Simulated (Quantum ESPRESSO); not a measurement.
# 1T-SnS2, layer by layer, part 2 of 7

Wanted: polarisability and band edges of 1T-SnS2, layer by layer.

Quantum ESPRESSO 7.5; plane-wave DFT, PBE, GBRV ultrasoft pseudopotentials.

So far. Step 2 (Relaxing cell and ions, 1 layer):  The last row is no step: it is a fresh SCF in the final cell with a new plane-wave basis, +12 meV from the row before, a sign that the cell is biased by the basis (Pulay stress).

## (3) SCF with pw.x, 1 layer: no field

The zero-field run is the reference. tefield and dipfield are on already, so that all runs share k-points and boundary.

Level of this step: plane-wave DFT, PBE, GBRV ultrasoft pseudopotentials (Quantum ESPRESSO 7.5).

Contents of n1.f0.in:

```
&control
  prefix = 'n1.f0'
  outdir = './out'
  pseudo_dir = './pseudo'
  calculation = 'scf'
  tprnfor = .true.
  tefield = .true.
  dipfield = .true.
/
&system
  ibrav = 0
  nat = 3
  ntyp = 2
  ecutwfc = 40
  ecutrho = 200
  occupations = 'smearing'
  smearing = 'fd'
  degauss = 0.004
  edir = 3
  emaxpos = 0.97
  eopreg = 0.04
  eamp = 0.0
  nbnd = 17
/
&electrons
  conv_thr = 1e-09
  mixing_beta = 0.4
  electron_maxstep = 120
  mixing_mode = 'plain'
/
ATOMIC_SPECIES
  S   32.0600  s_pbe_v1.4.uspp.F.UPF
  Sn  118.7100  sn_pbe_v1.4.uspp.F.UPF
CELL_PARAMETERS angstrom
  3.64502380400000 0.00000000000000 0.00000000000000
  -1.82251190200000 3.15668321200000 0.00000000000000
  0.00000000000000 0.00000000000000 18.81516684300000
ATOMIC_POSITIONS crystal
  S   0.666666666700 0.333333333300 0.420791811200
  Sn  0.000000000000 0.000000000000 0.500000000000
  S   0.333333333300 0.666666666700 0.579208188800
K_POINTS automatic
  12 12 1 0 0 0
```

Command:

```sh
> OMP_NUM_THREADS=1 mpirun -n 4 pw.x -nk 4 -in n1.f0.in > n1.f0.out
```

The program printed:

```text
[banner, memory and clock lines left out]
Program PWSCF v.7.5 starts
[citation notice left out]

[...]
bravais-lattice index     =            0
     lattice parameter (alat)  =       6.8881  a.u.
     unit-cell volume          =    1460.9523 (a.u.)^3
     number of atoms/cell      =            3
     number of atomic types    =            2
     number of electrons       =        26.00
     number of Kohn-Sham states=           17
     kinetic-energy cutoff     =      40.0000  Ry
     charge density cutoff     =     200.0000  Ry
     scf convergence threshold =      1.0E-09
     mixing beta               =       0.4000
     number of iterations used =            8  plain     mixing
     Exchange-correlation=  SLA  PW   PBX  PBC
                           (   1   4   3   4   0   0   0)

[...]
PseudoPot. # 1 for S  read from file:
     ./pseudo/s_pbe_v1.4.uspp.F.UPF
     Pseudo is Ultrasoft + core correction, Zval =  6.0
     Generated by new atomic code, or converted to UPF format
     Using radial grid of  907 points,  6 beta functions with:
                l(1) =   0
                l(2) =   0
                l(3) =   1
                l(4) =   1
                l(5) =   2
                l(6) =   2
     Q(r) pseudized with  8 coefficients,  rinner =    1.300   1.300   1.300
                                                       1.300   1.300

     PseudoPot. # 2 for Sn read from file:
     ./pseudo/sn_pbe_v1.4.uspp.F.UPF
     Pseudo is Ultrasoft + core correction, Zval = 14.0
     Generated by new atomic code, or converted to UPF format
     Using radial grid of  891 points,  6 beta functions with:
                l(1) =   0
                l(2) =   0
                l(3) =   1
                l(4) =   1
                l(5) =   2
                l(6) =   2
     Q(r) pseudized with  8 coefficients,  rinner =    1.350   1.350   1.350
                                                       1.350   1.350

     atomic species   valence    mass     pseudopotential
     S                 6.00    32.06000     S ( 1.00)
     Sn               14.00   118.71000     Sn( 1.00)

     No symmetry found

[...]
number of k points=    74  Fermi-Dirac smearing, width (Ry)=  0.0040
[...]
Dense  grid:    69821 G-vectors     FFT dimensions: (  32,  32, 162)

     Smooth grid:    49847 G-vectors     FFT dimensions: (  27,  27, 144)

     Initial potential from superposition of free atoms

     starting charge      24.9999, renormalised to      26.0000

     negative rho (up, down):  1.797E-04 0.000E+00

     Adding external electric field

     Computed dipole along edir(3) :
        Dipole               -0.0000 Ry au,         -0.0000 Debye
        Dipole field         -0.0000 Ry au,

        Potential amp.        0.0000 Ry
        Total length         34.1333 bohr

     Starting wfcs are   17 randomized atomic wfcs

     per-process dynamical memory:    72.2 Mb

     Self-consistent Calculation

     iteration #  1     ecut=    40.00 Ry     beta= 0.40
     Davidson diagonalization with overlap
     ethr =  1.00E-02,  avg # of iterations =  3.0

     negative rho (up, down):  6.351E-06 0.000E+00

     Adding external electric field

     Computed dipole along edir(3) :
        Dipole                0.0005 Ry au,          0.0012 Debye
        Dipole field          0.0000 Ry au,

        Potential amp.       -0.0003 Ry
        Total length         34.1333 bohr

     total energy              =    -207.40974711 Ry
     estimated scf accuracy    <       0.52601583 Ry

     iteration #  2     ecut=    40.00 Ry     beta= 0.40
[...]
negative rho (up, down):  5.472E-07 0.000E+00

[...]
Dipole               -0.0002 Ry au,         -0.0004 Debye
[...]
total energy              =    -207.50362685 Ry
     estimated scf accuracy    <       0.08032717 Ry

     iteration #  3     ecut=    40.00 Ry     beta= 0.40
[...]
negative rho (up, down):  7.262E-07 0.000E+00

[...]
Dipole                0.0011 Ry au,          0.0027 Debye
[...]
total energy              =    -207.51497047 Ry
     estimated scf accuracy    <       0.00809610 Ry

     iteration #  4     ecut=    40.00 Ry     beta= 0.40
[...]
negative rho (up, down):  2.574E-05 0.000E+00

[...]
Dipole               -0.0056 Ry au,         -0.0142 Debye
[...]
total energy              =    -207.51609271 Ry
     estimated scf accuracy    <       0.00172859 Ry

     iteration #  5     ecut=    40.00 Ry     beta= 0.40
[...]
negative rho (up, down):  3.141E-05 0.000E+00

[...]
Dipole                0.0083 Ry au,          0.0212 Debye
[...]
total energy              =    -207.51629074 Ry
     estimated scf accuracy    <       0.00037206 Ry

     iteration #  6     ecut=    40.00 Ry     beta= 0.40
[...]
negative rho (up, down):  3.635E-05 0.000E+00

[...]
Dipole               -0.0009 Ry au,         -0.0023 Debye
[...]
total energy              =    -207.51632189 Ry
     estimated scf accuracy    <       0.00021640 Ry

[...]
iteration #  9     ecut=    40.00 Ry     beta= 0.40
[...]
negative rho (up, down):  4.508E-05 0.000E+00

[...]
Dipole               -0.0000 Ry au,         -0.0000 Debye
[...]
total energy              =    -207.51635995 Ry
     estimated scf accuracy    <       0.00000040 Ry

     iteration # 10     ecut=    40.00 Ry     beta= 0.40
[...]
negative rho (up, down):  4.586E-05 0.000E+00

[...]
Dipole               -0.0000 Ry au,         -0.0000 Debye
[...]
total energy              =    -207.51636014 Ry
     estimated scf accuracy    <       0.00000019 Ry

     iteration # 11     ecut=    40.00 Ry     beta= 0.40
[...]
negative rho (up, down):  4.638E-05 0.000E+00

[...]
Dipole                0.0000 Ry au,          0.0000 Debye
[...]
total energy              =    -207.51636018 Ry
     estimated scf accuracy    <       0.00000002 Ry

     iteration # 12     ecut=    40.00 Ry     beta= 0.40
[...]
negative rho (up, down):  4.714E-05 0.000E+00

[...]
Dipole               -0.0000 Ry au,         -0.0001 Debye
[...]
End of self-consistent calculation

          k = 0.0000 0.0000 0.0000 (  6161 PWs)   bands (ev):

   -23.4205 -23.4205 -23.3756 -23.3501 -23.3501 -16.1070 -14.3629  -7.6038
    -3.5516  -3.0657  -3.0657  -2.6901  -2.6901  -0.1279   1.2966   2.8856
     2.8856

          k = 0.0000 0.0962 0.0000 (  6172 PWs)   bands (ev):

   -23.4243 -23.4159 -23.3724 -23.3534 -23.3502 -16.0296 -14.3051  -7.6159
    -3.6651  -3.4999  -3.2937  -2.9960  -2.6243   0.1692   1.7010   2.7208
     3.0565

[...]
the Fermi energy is    -1.7972 ev

!    total energy              =    -207.51636018 Ry
     estimated scf accuracy    <          8.7E-10 Ry
     smearing contrib. (-TS)   =      -0.00000001 Ry
     internal energy E=F+TS    =    -207.51636018 Ry

     The total energy is F=E-TS. E is the sum of the following terms:
     one-electron contribution =    -820.80254668 Ry
     hartree contribution      =     416.89275953 Ry
     xc contribution           =     -59.96211819 Ry
     ewald contribution        =     256.35554516 Ry
     electric field correction =       0.00000000 Ry

     convergence has been achieved in  12 iterations

     negative rho (up, down):  4.714E-05 0.000E+00

     Forces acting on atoms (cartesian axes, Ry/au):

     atom    1 type  1   force =     0.00000010   -0.00000008   -0.00298872
     atom    2 type  2   force =    -0.00000013    0.00000000   -0.00000447
     atom    3 type  1   force =     0.00000003    0.00000007    0.00299320

     Total force =     0.004230     Total SCF correction =     0.000035

[...]
```

It took 42 s on 4 MPI ranks of Arm Neoverse V2, shared host; peak memory 0.6 GiB; 2.8 min of CPU time.

Read from the output:

```
free energy                          : -2823.4039 eV
Fermi energy                         : -1.797 eV
dipole along the normal              : -2.08e-5 e·Å
valence top, on the run's zero       : -2.613 eV
conduction bottom, on the run's zero : -1.055 eV
gap by band count                    : 1.558 eV
```

The run needed 12 iterations to bring the estimated error under 1e-09 Ry; the largest force on any atom, held or free, is 0.08 eV/Å.

## (4) Electrostatic potential, 1 layer

plot_num = 11 writes the bare and Hartree potential. It leaves out exchange and correlation, which fade slowly, so it flattens close to the surface.

Contents of n1.f0.pot.in:

```
&inputpp
  prefix = 'n1.f0'
  outdir = './out'
  filplot = 'n1.f0.pot.dat'
  plot_num = 11
/
```

Command:

```sh
> OMP_NUM_THREADS=1 mpirun -n 4 pp.x -in n1.f0.pot.in > n1.f0.pot.out
```

The program printed:

```text
[banner, memory and clock lines left out]
Program POST-PROC v.7.5 starts

          URL

     ./out/n1.f0.save/

     IMPORTANT: XC functional enforced from input :
     Exchange-correlation= PBE
                           (   1   4   3   4   0   0   0)
     Any further DFT definition will be discarded
     Please, verify this is what you really want

     negative rho (up, down):  4.714E-05 0.000E+00

     Adding external electric field

     Computed dipole along edir(3) :
        Dipole               -0.0000 Ry au,         -0.0001 Debye
        Dipole field         -0.0000 Ry au,

        Potential amp.        0.0000 Ry
        Total length         34.1333 bohr

     Calling punch_plot, plot_num =  11

     Adding external electric field

     Computed dipole along edir(3) :
        Dipole               -0.0000 Ry au,         -0.0001 Debye
        Dipole field         -0.0000 Ry au,

        Potential amp.        0.0000 Ry
        Total length         34.1333 bohr

     Writing data to file  n1.f0.pot.dat
     Message from routine chdens:
     namelist plot not found or invalid, exiting
```

It took 0.9 s on 4 MPI ranks; peak memory 0.09 GiB.

This step gave:

- slope of the potential above: 2.20e-5 eV/Å
- upper vacuum line continued to the top atoms, over the valence top: 6.728 eV
- slope of the potential below: -1.56e-5 eV/Å
- lower vacuum line continued to the bottom atoms, over the valence top: 6.728 eV
- vacuum level at the upper face over the valence top of the mesh: 6.728 eV
- vacuum level at the lower face over the valence top of the mesh: 6.728 eV

Electrostatic potential energy of an electron, with the sawtooth; zero at the highest filled level of the SCF mesh. Potential energy, planar mean against z:

z (Å), potential energy, planar mean (eV) and a bar from the least value:
```
        0        6.7 ##############################
        1        6.7 ##############################
        2        6.7 ##############################
        3        6.7 ##############################
        4        6.7 ##############################
        5        6.7 ##############################
        6        6.6 ##############################
        7        4.4 ##########################
        8       -8.6 #
        9       -9.0 
       10       -6.6 #####
       11       -7.9 ##
       12        5.4 ############################
       13        6.7 ##############################
       14        6.7 ##############################
       15        6.7 ##############################
       16        6.7 ##############################
       17        6.7 ##############################
       18        6.7 ##############################
```

## (5) Self-consistent run, 1 layer: field 0.1 V/Å

eamp is the field in Hartree atomic units (1 a.u. = 51.42 V/Å). With dipfield on, it is the field in the vacuum beside an isolated sheet. The run starts from the density of the one before.

n1.f1.in, as its differences from the input of step 3:

```diff
@@ -1,3 +1,3 @@
 &control
-  prefix = 'n1.f0'
+  prefix = 'n1.f1'
   outdir = './out'
@@ -21,3 +21,3 @@
   eopreg = 0.04
-  eamp = 0.0
+  eamp = 0.00194469
   nbnd = 17
@@ -29,2 +29,3 @@
   mixing_mode = 'plain'
+  startingpot = 'file'
 /
```

Command:

```sh
> cp -r out/n1.f0.save out/n1.f1.save
> OMP_NUM_THREADS=1 mpirun -n 4 pw.x -nk 4 -in n1.f1.in > n1.f1.out
```

The program printed:

```text
[banner, memory and clock lines left out]
Program PWSCF v.7.5 starts
[...]
number of electrons       =        26.00
     number of Kohn-Sham states=           17
     kinetic-energy cutoff     =      40.0000  Ry
     charge density cutoff     =     200.0000  Ry
[...]
number of k points=    74  Fermi-Dirac smearing, width (Ry)=  0.0040
[...]
Dense  grid:    69821 G-vectors     FFT dimensions: (  32,  32, 162)
[...]
The initial density is read from file :
[...]
negative rho (up, down):  4.714E-05 0.000E+00
[...]
Starting wfcs are   17 randomized atomic wfcs
[...]
negative rho (up, down):  4.701E-05 0.000E+00
[...]
estimated scf accuracy    <       0.00592603 Ry
[...]
negative rho (up, down):  4.699E-05 0.000E+00
[...]
estimated scf accuracy    <       0.03275019 Ry
[...]
negative rho (up, down):  4.697E-05 0.000E+00
[...]
estimated scf accuracy    <       0.00004139 Ry
[...]
negative rho (up, down):  4.703E-05 0.000E+00
[...]
estimated scf accuracy    <       0.00001155 Ry
[...]
negative rho (up, down):  4.707E-05 0.000E+00
[...]
estimated scf accuracy    <       0.00000044 Ry
[...]
negative rho (up, down):  4.708E-05 0.000E+00
[...]
estimated scf accuracy    <       0.00000019 Ry
[...]
negative rho (up, down):  4.711E-05 0.000E+00
[...]
estimated scf accuracy    <       0.00000004 Ry
[...]
negative rho (up, down):  4.711E-05 0.000E+00
[...]
estimated scf accuracy    <          1.8E-09 Ry
[...]
negative rho (up, down):  4.711E-05 0.000E+00
[...]
Computed dipole along edir(3) :
        Dipole                0.0576 Ry au,          0.1464 Debye
        Dipole field          0.0005 Ry au,
        E field amplitude [Ha a.u.]:  1.9447E-03
        Potential amp.        0.0989 Ry
        Total length         34.1333 bohr
[...]
the Fermi energy is    -1.7835 ev
!    total energy              =    -207.51647228 Ry
     estimated scf accuracy    <          5.9E-10 Ry
     smearing contrib. (-TS)   =      -0.00000001 Ry
     internal energy E=F+TS    =    -207.51647227 Ry
[...]
one-electron contribution =    -820.80204086 Ry
     hartree contribution      =     416.89233767 Ry
     xc contribution           =     -59.96211879 Ry
     ewald contribution        =     256.35554516 Ry
     electric field correction =      -0.00019545 Ry
     convergence has been achieved in   9 iterations
     negative rho (up, down):  4.711E-05 0.000E+00
[...]
Total force =     0.004580     Total SCF correction =     0.000100
[...]
```

Elapsed: 39 s, on 4 MPI ranks; peak memory 0.57 GiB.

Read from the output:

```
free energy                          : -2823.4054 eV
Fermi energy                         : -1.784 eV
dipole along the normal              : 0.03048 e·Å
valence top, on the run's zero       : -2.600 eV
conduction bottom, on the run's zero : -1.041 eV
```

(Part 2 of 7 ends here.)

[Logs are printed without paths, hosts, clocks, repeated set-up lines and the standing remarks that a program may print on its own settings, such as how far it seeks lower states.]

[Hosts, paths, dates, database ids (printed as entryN), source tags and the programs' standing remarks are cut or masked in the printed files.]

[Maps of the electrostatic potential energy from the unnamed code leave out the sawtooth potential of an applied field or a dipole correction, so their vacuum need not be flat; planar profiles and work functions include it.]
